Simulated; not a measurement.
# Quasiparticle gap of CsH (rocksalt (001) film, 3 layers)

How far does one-shot GW move the LDA gap of CsH (rocksalt (001) film, 3 layers)?

Main program and level: unnamed code; LDA, then G0W0 on it, plane waves, PAW.

## Step 1: The structure

The cell holds 6 atoms: 3 Cs and 3 H. Cell: a = 4.509 Å, b = 4.509 Å, c = 40.000 Å, α = 90.0°, β = 90.0°, γ = 90.0°. It derives from CsH. Vacuum lies along c.

The start is a generated structure, not a measured one. Spin-orbit coupling is left out unless a step names it. The Coulomb interaction is cut off across the vacuum.

The logs state that the PAW files were generated under PBE.

## Step 2: Relaxation

The structure is relaxed first.

This step: DFT, LDA, plane waves, PAW; PAW set soft_1.

input.yaml

```yaml
crystal:
  lattice:
    - [4.5085128368, 0.0, 0.0]
    - [0.0, 4.5085128368, 0.0]
    - [0.0, 0.0, 40.0]
  atoms:
    - { symbol: Cs, position: [0.0, 0.0, 0.4203] }
    - { symbol: H, position: [0.5, 0.5, 0.4203] }
    - { symbol: Cs, position: [0.5, 0.5, 0.5] }
    - { symbol: H, position: [0.0, 0.0, 0.5] }
    - { symbol: Cs, position: [0.0, 0.0, 0.5797] }
    - { symbol: H, position: [0.5, 0.5, 0.5797] }
  periodic: [true, true, false]
kpoints:
  mp_grid: { grid: [6, 6, 1] }
hamiltonian:
  xc: lda
  pseudopotentials: { kind: paw, paw: { folder: soft_1 }, xc_functional: pbe }
scf:
  occupations: { method: fermi_dirac, width: 0.02 }
relax:
  f_tol: 0.02
  max_steps: 100
```

Launch:

```sh
$ dft run input.yaml --threads 2 --pin off --max-ram 92160MiB --backend cuda --events-out ev --progress --plain --runs-dir out --devices 1 --max-vram 13GiB
```

Numbers of over 12 decimals in the logs are rounded to 6 here.

Log:

```text
GPUs: using 1 of 1 available (devices: 1).
Engine: dft, x86_64-unknown-linux-gnu
Pseudopotentials: kind: paw
Pseudopotential: Cs, paw, valence charge 9, recommended cutoff 420 eV (normal), soft_1/Cs.paw
Pseudopotential: H, paw, valence charge 1, recommended cutoff 420 eV (normal), soft_1/H.paw
Functional definition: SPW92
  exchange = slater_x
  correlation = pw_c
device memory: the entry about to start is reckoned to put 3.1 GiB on a device that reports 50.9 GiB free (of which the cap on the GPU budget leaves the run 13.0 GiB)
GPU FFT provider: cuFFT
GPU libraries: cuBLAS 13.8.2, cuFFT 12.4.0, cuSOLVER 12.3.4
Crystal: 6 atoms, lattice volume = 813.068 Å³
Basis set: ecut = 420 eV, 15957 PW (Γ)
Bands: 21, of which v1, the nominal top of the filled ones, is band 15 counted from 1 (14 counted from 0)
Symmetry: 16 space group operations
Space group: P4/mmm (ITA 123), of the structure as read, at distance tolerance 9.3e-5 Å
k-points: 10 of 36
Non-local potential: Cs, projectors of the file, l = 0: 3, l = 1: 2, l = 2: 2, l = 3: 2
Non-local potential: H, projectors of the file, l = 0: 2, l = 1: 1
PAW form: soft (Blöchl's): semilocal exchange-correlation on the pseudo side does not see the compensation charge
PAW frozen core: Cs, regenerated for the run's functional, and the local potential with it (the file was generated under x = pbe(κ = 0.804, μ = 0.219515), c = pbe(β = 0.066725))
PAW one-centre angular grid: Cs, 194 points (default); XC on 64 Gauss nodes
PAW one-centre angular grid: H, 110 points (default); XC on 64 Gauss nodes
Initial density: superposition of atomic densities (neutral atoms: chi_scale 0, normalization atom)
Initial wavefunctions: pseudopotential atomic-orbital guess
GPU buffer pool allocated for 276480 grid points (all kernels)
GPU transforms: local potential and band sums: pruned to the plane-wave sphere, on 32×32×270
Functional: x = slater, c = lda
SCF iter   1: F=—  HF=-16565.224297 eV  |F-HF|=—  |Δ(HF+E_count)|=         —  Δρ=2.04e-2  dr2=6.81e0  ethr=3.10e-3  ⟨swp⟩=22.5  Hψ=2605  notcnv=0
preconditioner: auto → Resta (q_TF=auto, 1.574 Å⁻¹)  ε∞=1.4  [insulator: Δε(μ)=3.781 eV  Ē_g=10.079 eV  σ=0.020 eV  W_gap=1.00  n_scr=56 (ndim 8)  ℏωp=6.4 eV  f_vac=0.674  D(μ)=0.00/eV (n_scr^D=0)  ε∞_Penn≈1.4  vacuum switching on, ρ_ref=7.4e-3 e/Å³]
SCF iter   2: F=—  HF=-16562.689642 eV  |F-HF|=—  |Δ(HF+E_count)|=    2.53e0  Δρ=4.22e-3  dr2=4.12e-1  ethr=3.10e-3  ⟨swp⟩=4.4  Hψ=548  notcnv=0  defer=10
SCF iter   3: F=—  HF=-16562.597237 eV  |F-HF|=—  |Δ(HF+E_count)|=   9.24e-2  Δρ=2.23e-3  dr2=3.31e-2  ethr=1.37e-3  ⟨swp⟩=3.0  Hψ=388  notcnv=0  defer=10
SCF iter   4: F=—  HF=-16562.601848 eV  |F-HF|=—  |Δ(HF+E_count)|=   4.61e-3  Δρ=4.07e-4  dr2=4.52e-3  ethr=1.10e-4  ⟨swp⟩=4.9  Hψ=505  notcnv=0  defer=10
SCF iter   5: F=—  HF=-16562.601179 eV  |F-HF|=—  |Δ(HF+E_count)|=   6.68e-4  Δρ=9.78e-5  dr2=1.72e-4  ethr=1.51e-5  ⟨swp⟩=3.5  Hψ=402  notcnv=0  defer=10
SCF iter   6: F=-16562.601177 eV  HF=-16562.601177 eV  |F-HF|=3.10e-7  |Δ(HF+E_count)|=   2.31e-6  Δρ=2.37e-5  dr2=6.04e-6  ethr=3.33e-8  ⟨swp⟩=4.5  Hψ=1088  notcnv=0
SCF 1 converged in 6 iterations: F = -16562.601177 eV  dr2 = 6.04e-6
  greatest PAW one-centre occupation: 0.928 electrons in one spin orbital (limit 2), on the Cs atom at site 2 (counted from 0), in its partial waves of l = 0
relax step   1: F+E_penalty+E_count = -16562.60117682 eV  Δ(F+E_penalty+E_count) = +0.000e0 eV  max|allowed force component| = 1.179e-1 eV/Å  Δτ_max = 0.0000 Å  (6 SCF iters, dr2 threshold 1.00e-5 eV, accepted)
[...]
relax step   2: F+E_penalty+E_count = -16562.64058297 eV  Δ(F+E_penalty+E_count) = -3.941e-2 eV  max|allowed force component| = 3.610e-2 eV/Å  Δτ_max = 0.1809 Å  (6 SCF iters, dr2 threshold 8.69e-7 eV, accepted)
[...]
relax step   3: F+E_penalty+E_count = -16562.64103569 eV  Δ(F+E_penalty+E_count) = -4.527e-4 eV  max|allowed force component| = 4.063e-2 eV/Å  Δτ_max = 0.0666 Å  (6 SCF iters, accepted)
[...]
relax step   4: F+E_penalty+E_count = -16562.64212163 eV  Δ(F+E_penalty+E_count) = -1.086e-3 eV  max|allowed force component| = 3.639e-3 eV/Å  Δτ_max = 0.0294 Å  (5 SCF iters, accepted)
SCF converged after 5 iterations
Free energy (F): -16562.642122 eV
Harris-Foulkes:  -16562.642122 eV  (|F-HF|=3.63e-8)
Internal energy: -16562.642122 eV  (E = F + TS)
E sigma→0 (E₀):  -16562.642122 eV
Fermi energy:    -2.247539 eV
--- Per-component energies (eV) ---
  E_band       = -385.102222
  E_kinetic    = 469.050693
  E_local      = -29210.672359  (includes V_loc(G=0)·N_el)
  E_nonlocal   = 76.566761
  E_hartree    = 14378.319859
  E_xc         = -559.385700
  E_vxc        = -446.289298  (∫ρ·V_xc dr)
  E_paw        = -14690.801843  (= ΣΔE_a)
  E_vpaw       = -30.393355  (= ΣTr[D̂ρ^β])
  E_aug_tail   = -0.002412  (compensation charges beyond the density's cutoff)
  E_ewald      = 12973.471201
  E_core_change = 0.811679  (= ΣΔE_core)
  E_smearing   = -0.000000  (= −TS)
  E_closure    = 0.000000  (closes the sum)
  Σ components = -16562.642122   (vs F -16562.642122, Δ=0.00e0)
--- Forces (eV/Å), atoms counted from 1 ---
  atom   1  Cs     0.00000000     0.00000000     0.00250135
  atom   2  H      0.00000000     0.00000000    -0.00363882
  atom   3  Cs    -0.00000000    -0.00000000     0.00000000
  atom   4  H     -0.00000000    -0.00000000     0.00000000
  atom   5  Cs     0.00000000     0.00000000    -0.00250135
  atom   6  H      0.00000000     0.00000000     0.00363882
  max |Σ_I F_I| component: 1.84e-25 eV/Å
--- Relaxed structure (4 steps of the walk, 4 accepted, 0 SCFs on fresh bases) ---
  F+E_penalty+E_count = -16562.64212163 eV   max|allowed force component| = 3.639e-3 eV/Å
  cell:  # Å, volume = 813.0675 Å³
    - [4.5085128368, 0.0, 0.0]
    - [0.0, 4.5085128368, 0.0]
    - [0.0, 0.0, 40.0]
  atoms:
    - { symbol: Cs, position: [0, 0, 0.424563] }
    - { symbol: H, position: [0.5, 0.5, 0.425501] }
    - { symbol: Cs, position: [0.5, 0.5, 0.500000] }
    - { symbol: H, position: [0, 0, 0.500000] }
    - { symbol: Cs, position: [0, 0, 0.575437] }
    - { symbol: H, position: [0.5, 0.5, 0.574499] }
```

Run time: 7.1 s. Hardware: 1 × NVIDIA H100 80GB HBM3 (shared by 6 runs) with 2 threads of AMD EPYC 7R13 (Zen 3), shared host; peak memory 1 GiB.

Step by step:

| step | energy less that of the first step (eV) | largest force component (eV/Å) |
| --- | --- | --- |
| 1 | 0.0000 | 0.1179 |
| 2 | -0.0394 | 0.0361 |
| 3 | -0.0399 | 0.0406 |
| 4 | -0.0409 | 0.0036 |

Forces are held to the 16 operations that the run works with; a distortion that breaks them can't arise in this run.

The atoms that moved most (Å):

| atom | dx | dy | dz | length |
| --- | --- | --- | --- | --- |
| H6 | 0.000 | 0.000 | -0.208 | 0.208 |
| H2 | 0.000 | 0.000 | 0.208 | 0.208 |
| Cs5 | 0.000 | 0.000 | -0.171 | 0.171 |
| Cs1 | 0.000 | 0.000 | 0.171 | 0.171 |

Final coordinates:

```xyz
6
Lattice="4.5085 0.0000 0.0000 0.0000 4.5085 0.0000 0.0000 0.0000 40.0000" Properties=species:S:1:pos:R:3
Cs    0.0000    0.0000   16.9825
H     2.2543    2.2543   17.0200
Cs    2.2543    2.2543   20.0000
H     0.0000    0.0000   20.0000
Cs    0.0000    0.0000   23.0175
H     2.2543    2.2543   22.9800
```

## Step 3: Bands along the symmetry lines

Levels along a band path and on the mesh show where this functional puts the band edges.

The cell differs from the one that the last finished run ended in (c 40.000 → 35.300 Å).

input.yaml

```yaml
crystal:
  lattice:
    - [4.5085128368, 0.0, 0.0]
    - [0.0, 4.5085128368, 0.0]
    - [0.0, 0.0, 35.3]
  atoms:
    - { symbol: Cs, position: [0.0, 0.0, 0.4145195011] }
    - { symbol: H, position: [0.5, 0.5, 0.4155817221] }
    - { symbol: Cs, position: [0.5, 0.5, 0.5] }
    - { symbol: H, position: [0.0, 0.0, 0.5] }
    - { symbol: Cs, position: [0.0, 0.0, 0.5854804989] }
    - { symbol: H, position: [0.5, 0.5, 0.5844182779] }
  periodic: [true, true, false]
kpoints:
  mp_grid: { grid: [4, 4, 1] }
  band_path:
    path: [[0, 0, 0], [0.5, 0, 0], [0.5, 0.5, 0], [0, 0.5, 0], [0, 0, 0]]
    npoints: 10
hamiltonian:
  xc: lda
  pseudopotentials: { kind: paw, paw: { folder: soft_1 }, xc_functional: pbe }
scf:
  occupations: { method: fermi_dirac, width: 0.02 }
  n_extra_bands: 6
output:
  eigenvalues: true
  forces: true
  stress: true
  write_density: true
  write_potential: true
  elf: true
  volumetric_format: npy
```

Log:

```text
[...]
GPUs: using 1 of 1 available (devices: 1).
[...]
GPU FFT provider: cuFFT
GPU libraries: cuBLAS 13.8.2, cuFFT 12.4.0, cuSOLVER 12.3.4
Crystal: 6 atoms, lattice volume = 717.532 Å³
Basis set: ecut = 420 eV, 14101 PW (Γ)
Bands: 21, of which v1, the nominal top of the filled ones, is band 15 counted from 1 (14 counted from 0)
Symmetry: 16 space group operations
[...]
k-points: 6 of 16
[...]
GPU buffer pool allocated for 245760 grid points (all kernels)
[...]
SCF iter   1: F=—  HF=-16565.351832 eV  |F-HF|=—  |Δ(HF+E_count)|=         —  Δρ=2.21e-2  dr2=7.01e0  ethr=3.10e-3  ⟨swp⟩=20.7  Hψ=1393  notcnv=0
[...]
SCF iter   8: F=-16562.640007 eV  HF=-16562.640007 eV  |F-HF|=1.74e-8  |Δ(HF+E_count)|=   4.63e-8  Δρ=1.11e-6  dr2=2.93e-8  ethr=3.33e-10  ⟨swp⟩=26.2  Hψ=1444  notcnv=0
SCF 1 converged in 8 iterations: F = -16562.640007 eV  dr2 = 2.93e-8
[...]
NSCF: frozen V_eff on 41 k-points
WARN: The output density's exchange-correlation potential varies sharply where the density is thin. Do not read a vacuum level from v_tot or v_xc, or from such a field of the output density. On a cell that repeats whose density bears no net charge and no dipole along the vacuum's axis use v_es (v_loc + v_h of the components); under efield.dipole_correction with no amplitude use v_es + v_field, which holds any externa [...]
SCF converged after 8 iterations
Free energy (F): -16562.640007 eV
[...]
Internal energy: -16562.640007 eV  (E = F + TS)
E sigma→0 (E₀):  -16562.640007 eV
Fermi energy:    -2.246055 eV
[...]
--- Forces (eV/Å), atoms counted from 1 ---
  atom   1  Cs     0.00000000     0.00000000     0.00180004
  atom   2  H      0.00000000     0.00000000    -0.00295184
  atom   3  Cs     0.00000000    -0.00000000     0.00000000
  atom   4  H     -0.00000000     0.00000000     0.00000000
  atom   5  Cs     0.00000000     0.00000000    -0.00180004
  atom   6  H      0.00000000     0.00000000     0.00295184
  max |Σ_I F_I| component: 7.09e-30 eV/Å
--- 2D stress c σ (N/m, compression-positive) ---
       -1.503576       0.000000       0.000000
        0.000000      -1.503576       0.000000
        0.000000       0.000000       0.000000
  P = ½ c Tr σ = -1.5036 N/m
--- Band table (eV; the first three rows and the last of 6) ---
  k-point 0: bands = [... 11 lower, -11.3334, -5.0407, -4.5486, -4.4117, -0.7434 (-0.7447°), -0.7315 (-0.7328°), -0.4657 (-0.4657°), 0.2638, ... 2 higher]
  k-point 1: bands = [... 11 lower, -11.3431, -4.4796, -4.1264, -3.9215, -0.6809 (-0.6810°), -0.5914 (-0.5916°), -0.1021 (-0.1033°), 0.0091 (0.0073°), ... 2 higher]
  k-point 2: bands = [... 11 lower, -11.3663, -3.7867, -3.6725, -3.3064, -1.1734, -1.1703, -0.4975, 0.0461 (0.0461°), ... 2 higher]
  k-point 5: bands = [... 11 lower, -11.5382, -4.5215, -4.4183, -4.0527, -0.2497, -0.2497, 0.5861, 0.5861, ... 2 higher]
  ° read free of the cell's end (the report's vacuum.weakly_bound_levels)
```

It took 8.8 s on 1 × NVIDIA H100 80GB HBM3 (shared by 6 runs) with 2 threads; peak memory 1.1 GiB; 11 s of CPU time.

Numbers from this step:

| Item | Value |
| --- | --- |
| filled bands | 15 |
| gap | 2.133 eV |
| valence top at | X |
| conduction bottom at | X |
| least direct gap | 2.133 eV |
| cell height | 35.3 Å |
| thickness between outer atoms | 6.035 Å |
| ionisation potential (top face) | 3.306 eV |
| electron affinity (top face) | 1.173 eV |

Over mesh and path the gap is 2.133 eV, direct, at k = (0.500, 0.000, 0.000). The program's warnings for this run: xc potential rough in thin density.

Electronic bands along the path, in eV, zero at the top of the highest nominally filled band:

| point | band 12 | band 13 | band 14 | band 15 | band 16 | band 17 | band 18 | band 19 |
| --- | --- | --- | --- | --- | --- | --- | --- | --- |
| Γ | -8.03 | -1.73 | -1.24 | -1.11 | 2.56 | 2.57 | 2.84 | 3.57 |
| halfway | -8.04 | -1.17 | -0.82 | -0.62 | 2.63 | 2.71 | 3.20 | 3.32 |
| X | -8.06 | -0.48 | -0.37 | 0.00 | 2.13 | 2.14 | 2.81 | 3.35 |
| halfway | -8.15 | -0.87 | -0.76 | -0.40 | 2.84 | 2.91 | 3.29 | 3.84 |
| S | -8.23 | -1.22 | -1.11 | -0.75 | 3.06 | 3.06 | 3.89 | 3.89 |
| halfway | -8.15 | -0.87 | -0.76 | -0.40 | 2.84 | 2.91 | 3.29 | 3.84 |
| Y | -8.06 | -0.48 | -0.37 | 0.00 | 2.13 | 2.14 | 2.81 | 3.35 |
| halfway | -8.04 | -1.17 | -0.82 | -0.62 | 2.63 | 2.71 | 3.20 | 3.32 |
| Γ | -8.03 | -1.73 | -1.24 | -1.11 | 2.56 | 2.57 | 2.84 | 3.57 |

The electronic bands as a text plot (rows in eV, shown from -8.0 to 3.8 only):

```
    3.6 |++++++++++++++++++++   ++++  ++++   ++++++++++++++++++++
    3.1 | ++++++++++++  ++++++++++++++++++++++++++  ++++++++++++
    2.6 |+++++++++++  ++   ++++            +++++  ++  +++++++++++
    2.1 |           +++++++                     ++++++
    1.6 |
    1.1 |
    0.6 |
    0.1 |            ******                     *****
   -0.4 |        ***************          ***************
   -0.9 | ***********      *********************     ***********
   -1.3 |********                ********                ********
   -1.8 |****                                                 ***
   -2.3 |
   -2.8 |
   -3.3 |
   -3.8 |
   -4.3 |
   -4.8 |
   -5.3 |
   -5.8 |
   -6.3 |
   -6.8 |
   -7.3 |
   -7.8 |
         Γ             X             S             Y            Γ
```

Electrostatic potential energy in the ca plane at fractional y = 0.000, with atoms of Cs and H within 0.2 Å of it. With pseudopotentials it is smooth inside the atoms' cores, unlike the true potential.

Ten even steps from '0' (-29 eV) to '9' (1 eV), each cell a mean:
```
99999999999999999874000004899834999720000168
99999999999999999986200026899999999851000478
99999999999999999988643468999999999875335789
99999999999999999998887889999999999988778899
99999999999999999999999999999999999999999999
99999999999999999999999999999999999999999999
99999999999999999999999999999999999999999999
99999999999999999999888889999999999998888999
99999999999999999998765678999999999987667889
99999999999999999987410147899999999863112588
99999999999999999885100015899977999730000268
99999999999999999873001004899602999720000158
```
Columns run along c (16.0 Å, from fractional 0.19 to 0.64 of the cell; values clipped at the 3rd and 97th percentile), rows up along a (4.5 Å). Atoms in or near the plane, at fractional coordinates: Cs at (0.41, 0.00), H at (0.50, 0.00), Cs at (0.59, 0.00).

ELF in the ca plane at fractional y = 0.000, with atoms of Cs and H within 0.2 Å of it. It is the smooth field of the valence electrons, not physical close to the nuclei.

Ten even steps from '0' (0.00 × 1e-1) to '9' (10.00 × 1e-1), each cell a mean:
```
00000000000000001478852687318999951588437886
00000000000000000368888886217999941488888875
00000000000000000136788874004888720268888752
00000000000000000002455531001222200024554310
00000000000000000000011100000000000000110000
00000000000000000000000000000000000000000000
00000000000000000000000000000000000000000000
00000000000000000001223210000011000012332100
00000000000000000024677762002566410146777531
00000000000000000257888885116999930378888863
00000000000000001368876787218999951488668885
00000000000000001478840487318999951587216886
```
Columns run along c (16.0 Å, from fractional 0.19 to 0.64 of the cell), rows up along a (4.5 Å). Atoms in or near the plane, at fractional coordinates: Cs at (0.41, 0.00), H at (0.50, 0.00), Cs at (0.59, 0.00).

(Continued in part 2 of 2.)

[Paths, hosts, dates, memory and timing lines, banners, echoed tables and standing remarks are left out of the program output.]

[Logs are printed without paths, hosts, clocks, repeated set-up lines and the standing remarks that a program may print on its own settings, such as how far it seeks lower states.]

[Runs of the session that timed out or met a known fault of the program may be left out.]

[Cells called generated may have been cut or substituted from an entry of the Crystallography Open Database or the Materials Project.]

[Hosts, paths, dates, database ids (printed as entryN), source tags and the programs' standing remarks are cut or masked in the printed files.]
